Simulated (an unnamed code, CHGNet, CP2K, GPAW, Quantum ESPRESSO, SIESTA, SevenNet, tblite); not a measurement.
# Running random cubic perovskite-type alloy of BaTiO3 and PbTiO3 (40 atoms) with CP2K, part 2 of 3

How do the settings of CP2K change the result for random cubic perovskite-type alloy of BaTiO3 and PbTiO3 (40 atoms)? A plane-wave run serves as the yardstick.

Program: CP2K 2026.2; the method stands at each step. Banners, paths, timers and routine set-up lines are dropped from the logs unmarked, and long logs keep their key lines alone; longer cuts are marked.

So far. Step 2 (PBE, DZVP-MOLOPT-SR, 800/50 Ry, diagonalisation): Forces lie 7.1 % from the reference's. Step 3 (PBE, TZVP-UZH, 800/50 Ry, diagonalisation): Against the first run (7.1 %), the force difference from the reference is 3.9 %, with 864 basis functions against 628; this set comes with other potentials too, so the change isn't the basis's alone.

## 4. PBE, SZV-MOLOPT-SR, 800/50 Ry, diagonalisation

Method: Kohn-Sham DFT, PBE, GTH-PBE pseudopotentials, Gaussian and plane waves, SZV-MOLOPT-SR-GTH, diagonalisation.

File input.inp:

```
&GLOBAL
  PROJECT cell
  RUN_TYPE ENERGY_FORCE
  PRINT_LEVEL LOW
&END GLOBAL
&FORCE_EVAL
  METHOD QS
  STRESS_TENSOR ANALYTICAL
  &DFT
    BASIS_SET_FILE_NAME BASIS_MOLOPT
    POTENTIAL_FILE_NAME GTH_POTENTIALS
    &MGRID
      CUTOFF 800
      REL_CUTOFF 50
      NGRIDS 5
    &END MGRID
    &QS
      EPS_DEFAULT 1.0E-12
    &END QS
    &SCF
      SCF_GUESS ATOMIC
      EPS_SCF 1.0E-06
      MAX_SCF 200
      ADDED_MOS 14
      &DIAGONALIZATION
        ALGORITHM STANDARD
      &END DIAGONALIZATION
      &SMEAR ON
        METHOD FERMI_DIRAC
        ELECTRONIC_TEMPERATURE [K] 580
      &END SMEAR
      &MIXING
        METHOD BROYDEN_MIXING
        ALPHA 0.3
        NBROYDEN 8
      &END MIXING
      &PRINT
        &RESTART OFF
        &END RESTART
      &END PRINT
    &END SCF
    &XC
      &XC_FUNCTIONAL PBE
      &END XC_FUNCTIONAL
    &END XC
    &PRINT
      &MULLIKEN ON
      &END MULLIKEN
      &LOWDIN ON
      &END LOWDIN
      &MO ON
        EIGENVALUES T
        OCCUPATION_NUMBERS T
        MO_INDEX_RANGE 137 160
        &EACH
          QS_SCF 0
        &END EACH
        ADD_LAST NUMERIC
      &END MO
    &END PRINT
  &END DFT
  &SUBSYS
    &CELL
      A 7.97000 0.00000 0.00000
      B 0.00000 7.97000 0.00000
      C 0.00000 0.00000 7.97000
    &END CELL
    &COORD
      SCALED
[... 40 atom lines left out: the same atoms as in the first run ...]
    &END COORD
    &KIND Pb
      BASIS_SET SZV-MOLOPT-SR-GTH-q4
      POTENTIAL GTH-PBE-q4
    &END KIND
    &KIND Ti
      BASIS_SET SZV-MOLOPT-SR-GTH-q12
      POTENTIAL GTH-PBE-q12
    &END KIND
    &KIND O
      BASIS_SET SZV-MOLOPT-SR-GTH-q6
      POTENTIAL GTH-PBE-q6
    &END KIND
    &KIND Ba
      BASIS_SET SZV-MOLOPT-SR-GTH-q10
      POTENTIAL GTH-PBE-q10
    &END KIND
  &END SUBSYS
  &PRINT
    &FORCES ON
    &END FORCES
    &STRESS_TENSOR ON
    &END STRESS_TENSOR
  &END PRINT
&END FORCE_EVAL
```

Command:

```sh
> OMP_NUM_THREADS=1 cp2k.psmp -i input.inp > output.txt
```

Numbers of over 12 decimals in the logs are rounded to 6 here.

Output:

```text
CP2K| version string:                                       CP2K version 2026.2
 CP2K| Input file name                                                 input.inp
 GLOBAL| Basis set file name                                        BASIS_MOLOPT
 GLOBAL| Potential file name                                      GTH_POTENTIALS
[... lines left out ...]
 Number of electrons:                                                        296
[... lines left out ...]
  Step     Update method    Convergence         Total energy    Change
[... lines left out ...]
  *** SCF run converged in    20 steps ***
[... lines left out ...]
  Fermi energy:                                                 0.368461
  Total energy:                                              -966.749076
  Total energy (extrapolated to T->0):                       -966.749039
[... lines left out ...]
 MO| E(Fermi):            0.368461 a.u.         10.026335 eV
[... lines left out ...]
 ENERGY| Total FORCE_EVAL ( QS ) energy [hartree]           -966.749087
[... lines left out ...]
 FORCES|      1 -3.32714777E-04 -4.49364937E-03 -1.41460887E-03   4.72278541E-03
 FORCES|      2 -4.08882653E-03 -6.19833062E-02 -7.98888867E-03   6.26296343E-02
 FORCES|      3 -1.63368585E-02  9.99411374E-04  8.87947749E-03   1.86208724E-02
[...]
FORCES|     39  3.11124339E-02 -8.06459325E-03  5.05129333E-03   3.25351621E-02
 FORCES|     40 -4.67836928E-04 -2.49112824E-03  8.69212957E-03   9.05415417E-03
 FORCES| Sum    -2.13091396E-03 -1.47870509E-04  5.03961730E-04
 FORCES| Total atomic force                                       2.19468390E-03
 STRESS| Analytical stress tensor [bar]
 STRESS|                        x                   y                   z
 STRESS|      x        1.09489225631E+05   3.32286304903E+03  -4.17500705594E+02
 STRESS|      y        3.32286304903E+03   1.03592445354E+05  -3.66747053492E+02
 STRESS|      z       -4.17500705594E+02  -3.66747053492E+02   1.10725828820E+05
 STRESS| 1/3 Trace                                             1.07935833268E+05
```

Hardware: 1 thread of Arm Neoverse V2, shared host.

Numbers from this run, and their distance from the reference:

```yaml
r_m_s_force_component: 0.8726 eV/Å
r_m_s_difference_of_force_components: 459.1 meV/Å
longest_difference_of_force_vectors: 2414 meV/Å
force_difference_over_r_m_s_force: 87.79 %
slope_of_forces_against_the_reference_s: 1.506
correlation_of_force_components: 0.9029
spacing_of_highest_filled_and_lowest_empty_level: 0.7443 eV
gap_difference: -0.6793 eV
pressure: 10.79 GPa
pressure_difference: 7.392 GPa
```

This is a coarse setting, run to see what it loses.

Against the first run (7.1 %), the force difference from the reference is 88 %, with 212 basis functions against 628: the smaller basis costs accuracy.

## 5. PBE, DZVP-MOLOPT-SR, 800/50 Ry, OT DIIS

Method: Kohn-Sham DFT, PBE, GTH-PBE pseudopotentials, Gaussian and plane waves, DZVP-MOLOPT-SR-GTH, orbital transformation.

File input.inp:

```
&GLOBAL
  PROJECT cell
  RUN_TYPE ENERGY_FORCE
  PRINT_LEVEL LOW
&END GLOBAL
&FORCE_EVAL
  METHOD QS
  STRESS_TENSOR ANALYTICAL
  &DFT
    BASIS_SET_FILE_NAME BASIS_MOLOPT
    POTENTIAL_FILE_NAME GTH_POTENTIALS
    &MGRID
      CUTOFF 800
      REL_CUTOFF 50
      NGRIDS 5
    &END MGRID
    &QS
      EPS_DEFAULT 1.0E-12
    &END QS
    &SCF
      SCF_GUESS ATOMIC
      EPS_SCF 1.0E-06
      MAX_SCF 30
      &OT
        MINIMIZER DIIS
        PRECONDITIONER FULL_ALL
        ENERGY_GAP 0.001
      &END OT
      &OUTER_SCF
        EPS_SCF 1.0E-06
        MAX_SCF 8
      &END OUTER_SCF
      &PRINT
        &RESTART OFF
        &END RESTART
      &END PRINT
    &END SCF
    &XC
      &XC_FUNCTIONAL PBE
      &END XC_FUNCTIONAL
    &END XC
    &PRINT
      &MULLIKEN ON
      &END MULLIKEN
      &LOWDIN ON
      &END LOWDIN
      &MO_CUBES
        NHOMO 1
        NLUMO 4
        WRITE_CUBE F
      &END MO_CUBES
    &END PRINT
  &END DFT
  &SUBSYS
    &CELL
      A 7.97000 0.00000 0.00000
      B 0.00000 7.97000 0.00000
      C 0.00000 0.00000 7.97000
    &END CELL
    &COORD
[... 40 atom lines left out: the same atoms as in the first run ...]
    &END COORD
    &KIND Pb
      BASIS_SET DZVP-MOLOPT-SR-GTH-q4
      POTENTIAL GTH-PBE-q4
    &END KIND
    &KIND Ti
      BASIS_SET DZVP-MOLOPT-SR-GTH-q12
      POTENTIAL GTH-PBE-q12
    &END KIND
    &KIND O
      BASIS_SET DZVP-MOLOPT-SR-GTH-q6
      POTENTIAL GTH-PBE-q6
    &END KIND
    &KIND Ba
      BASIS_SET DZVP-MOLOPT-SR-GTH-q10
      POTENTIAL GTH-PBE-q10
    &END KIND
  &END SUBSYS
  &PRINT
    &FORCES ON
    &END FORCES
    &STRESS_TENSOR ON
    &END STRESS_TENSOR
  &END PRINT
&END FORCE_EVAL
```

Command:

```sh
> OMP_NUM_THREADS=1 mpirun -np 4 cp2k.psmp -i input.inp > output.txt
```

Output:

```text
CP2K| version string:                                       CP2K version 2026.2
 CP2K| Input file name                                                 input.inp
 GLOBAL| Basis set file name                                        BASIS_MOLOPT
 GLOBAL| Potential file name                                      GTH_POTENTIALS
 GLOBAL| Run type                                                   ENERGY_FORCE
 GLOBAL| Total number of message passing processes                             4
 GLOBAL| Number of threads for this process                                    1
[... lines left out ...]
 Number of electrons:                                                        296
[... lines left out ...]
  Step     Update method    Convergence         Total energy    Change
[... lines left out ...]
  Total energy:                                              -968.570711
[... lines left out ...]
  Step     Update method    Convergence         Total energy    Change
[... lines left out ...]
  *** SCF run converged in    11 steps ***
[... lines left out ...]
  Total energy:                                              -968.579854
[... lines left out ...]
  outer SCF loop converged in   2 iterations or   41 steps
[... lines left out ...]
 Fermi Energy [eV] :    7.372500
[... lines left out ...]
 WARNING : did not converge in ot_eigensolver
 number of iterations          299  exceeded maximum
 current gradient / target gradient   1.9472566574562917E-005  /    1.0000000000000001E-005
       0.32075698      0.32118010      0.32209338      0.32534670
 HOMO - LUMO gap [eV] :    1.355741
 ENERGY| Total FORCE_EVAL ( QS ) energy [hartree]           -968.579854
 FORCES| Atomic forces [hartree/bohr]
 FORCES|   Atom     x               y               z               |f|
 FORCES|      1  1.61939579E-03 -3.93587249E-03 -2.24700102E-03   4.81274855E-03
 FORCES|      2 -3.95172507E-03 -3.67954924E-02 -9.78263409E-04   3.70200134E-02
 FORCES|      3 -1.13877077E-02 -3.59571323E-03  1.31185212E-02   1.77399165E-02
[...]
FORCES|     39  1.93233563E-02 -2.71505868E-03  3.30406689E-03   1.97909196E-02
 FORCES|     40  4.73627648E-03 -2.32527429E-03 -4.40046994E-04   5.29460639E-03
 FORCES| Sum    -1.56051816E-03 -1.33008985E-04  3.80468855E-04
 FORCES| Total atomic force                                       1.61172729E-03
 STRESS| Analytical stress tensor [bar]
 STRESS|                        x                   y                   z
 STRESS|      x        4.50956664221E+04   1.17127636403E+03  -3.33912769380E+02
 STRESS|      y        1.17127636403E+03   4.07750889012E+04   2.89624153368E+02
 STRESS|      z       -3.33912769380E+02   2.89624153368E+02   5.13030897986E+04
 STRESS| 1/3 Trace                                             4.57246150406E+04
```

The solver for the empty levels stopped short of its threshold, so the gap is rough.

Compared with the plane-wave run:

- r.m.s. force component: 0.5515 eV/Å
- r.m.s. difference of force components: 37.21 meV/Å
- longest difference of force vectors: 193.5 meV/Å
- force difference over r.m.s. force: 7.115 %
- slope of forces against the reference's: 1.053
- correlation of force components: 0.999
- gap (highest filled to lowest empty level): 1.356 eV
- gap difference: -0.0679 eV
- pressure: 4.572 GPa
- pressure difference: 1.171 GPa
- energy less the same-level run's: 0.0001 meV/atom
- r.m.s. force difference from the same-level run: 0.063 meV/Å

Against the first run (7.1 %), the force difference from the reference is 7.1 % (41 SCF steps against 16): another solver or mixer reaches the same state.

## 6. PBE+D3(BJ), DZVP-MOLOPT-SR, 800/50 Ry, diagonalisation

Method: Kohn-Sham DFT, PBE+D3(BJ), GTH-PBE pseudopotentials, Gaussian and plane waves, DZVP-MOLOPT-SR-GTH, diagonalisation.

input.inp: that of step 5 with these lines changed.

```diff
@@ -22,12 +22,16 @@
       EPS_SCF 1.0E-06
-      MAX_SCF 30
-      &OT
-        MINIMIZER DIIS
-        PRECONDITIONER FULL_ALL
-        ENERGY_GAP 0.001
-      &END OT
-      &OUTER_SCF
-        EPS_SCF 1.0E-06
-        MAX_SCF 8
-      &END OUTER_SCF
+      MAX_SCF 200
+      ADDED_MOS 14
+      &DIAGONALIZATION
+        ALGORITHM STANDARD
+      &END DIAGONALIZATION
+      &SMEAR ON
+        METHOD FERMI_DIRAC
+        ELECTRONIC_TEMPERATURE [K] 580
+      &END SMEAR
+      &MIXING
+        METHOD BROYDEN_MIXING
+        ALPHA 0.3
+        NBROYDEN 8
+      &END MIXING
       &PRINT
@@ -40,2 +44,10 @@
       &END XC_FUNCTIONAL
+      &VDW_POTENTIAL
+        POTENTIAL_TYPE PAIR_POTENTIAL
+        &PAIR_POTENTIAL
+          TYPE DFTD3(BJ)
+          PARAMETER_FILE_NAME dftd3.dat
+          REFERENCE_FUNCTIONAL PBE
+        &END PAIR_POTENTIAL
+      &END VDW_POTENTIAL
     &END XC
@@ -46,7 +58,11 @@
       &END LOWDIN
-      &MO_CUBES
-        NHOMO 1
-        NLUMO 4
-        WRITE_CUBE F
-      &END MO_CUBES
+      &MO ON
+        EIGENVALUES T
+        OCCUPATION_NUMBERS T
+        MO_INDEX_RANGE 137 160
+        &EACH
+          QS_SCF 0
+        &END EACH
+        ADD_LAST NUMERIC
+      &END MO
     &END PRINT
```

Output:

```text
CP2K| version string:                                       CP2K version 2026.2
 CP2K| Input file name                                                 input.inp
 GLOBAL| Basis set file name                                        BASIS_MOLOPT
 GLOBAL| Potential file name                                      GTH_POTENTIALS
 GLOBAL| Run type                                                   ENERGY_FORCE
 GLOBAL| Total number of message passing processes                             4
 GLOBAL| Number of threads for this process                                    1
[... lines left out ...]
                        Smear method:                                FERMI_DIRAC
[... lines left out ...]
 Number of electrons:                                                        296
[... lines left out ...]
  Step     Update method    Convergence         Total energy    Change
[... lines left out ...]
  *** SCF run converged in    16 steps ***
[... lines left out ...]
  Fermi energy:                                                 0.295844
  Total energy:                                              -968.971696
  Total energy (extrapolated to T->0):                       -968.971696
[... lines left out ...]
 MO| E(Fermi):            0.295844 a.u.          8.050333 eV
[... lines left out ...]
      39     O        3          6.614869                             -0.614869
      40     O        3          6.605366                             -0.605366
 # Total charge                            296.000000                 -0.000000
 ENERGY| Total FORCE_EVAL ( QS ) energy [hartree]           -968.971677
 FORCES| Atomic forces [hartree/bohr]
 FORCES|   Atom     x               y               z               |f|
 FORCES|      1  1.65117040E-03 -3.93592274E-03 -2.22455131E-03   4.81315697E-03
 FORCES|      2 -3.98889697E-03 -3.68633123E-02 -9.43878512E-04   3.70905109E-02
 FORCES|      3 -1.14074765E-02 -3.63188542E-03  1.31058156E-02   1.77505920E-02
[...]
FORCES|     39  1.93363228E-02 -2.69905774E-03  3.31515653E-03   1.98032461E-02
 FORCES|     40  4.76549533E-03 -2.31596825E-03 -4.54083070E-04   5.31787985E-03
 FORCES| Sum    -1.56051880E-03 -1.33004480E-04  3.80479571E-04
 FORCES| Total atomic force                                       1.61173007E-03
 STRESS| Analytical stress tensor [bar]
 STRESS|                        x                   y                   z
 STRESS|      x        1.11245038666E+04   1.16188223382E+03  -3.30761613284E+02
 STRESS|      y        1.16188223382E+03   6.80288269490E+03   2.90674258590E+02
 STRESS|      z       -3.30761613284E+02   2.90674258590E+02   1.73851205953E+04
 STRESS| 1/3 Trace                                             1.17708357189E+04
```

Compared with the plane-wave run:

| Property | Result |
| --- | --- |
| r.m.s. force component | 0.5522 eV/Å |
| r.m.s. difference of force components | 38.49 meV/Å |
| longest difference of force vectors | 203.5 meV/Å |
| force difference over r.m.s. force | 7.359 % |
| slope of forces against the reference's | 1.055 |
| correlation of force components | 0.9989 |
| gap (highest filled to lowest empty level) | 1.356 eV |
| gap difference | -0.068 eV |
| pressure | 1.177 GPa |
| pressure difference | -2.225 GPa |

Against the first run (7.1 %), the force difference from the reference is 7.4 %; the model has changed, so this is no error of the program alone.

(Part 2 of 3 ends here.)

[Also dropped from logs without a mark: logging warnings of Python, and SIESTA's first energy breakdown and zero terms.]

[Logs are printed without paths, hosts, clocks, repeated set-up lines and the standing remarks that a program may print on its own settings, such as how far it seeks lower states.]

[Hosts, paths, dates, database ids (printed as entryN), source tags and the programs' standing remarks are cut or masked in the printed files.]

[This study's Quantum ESPRESSO runs used version 7.5.]
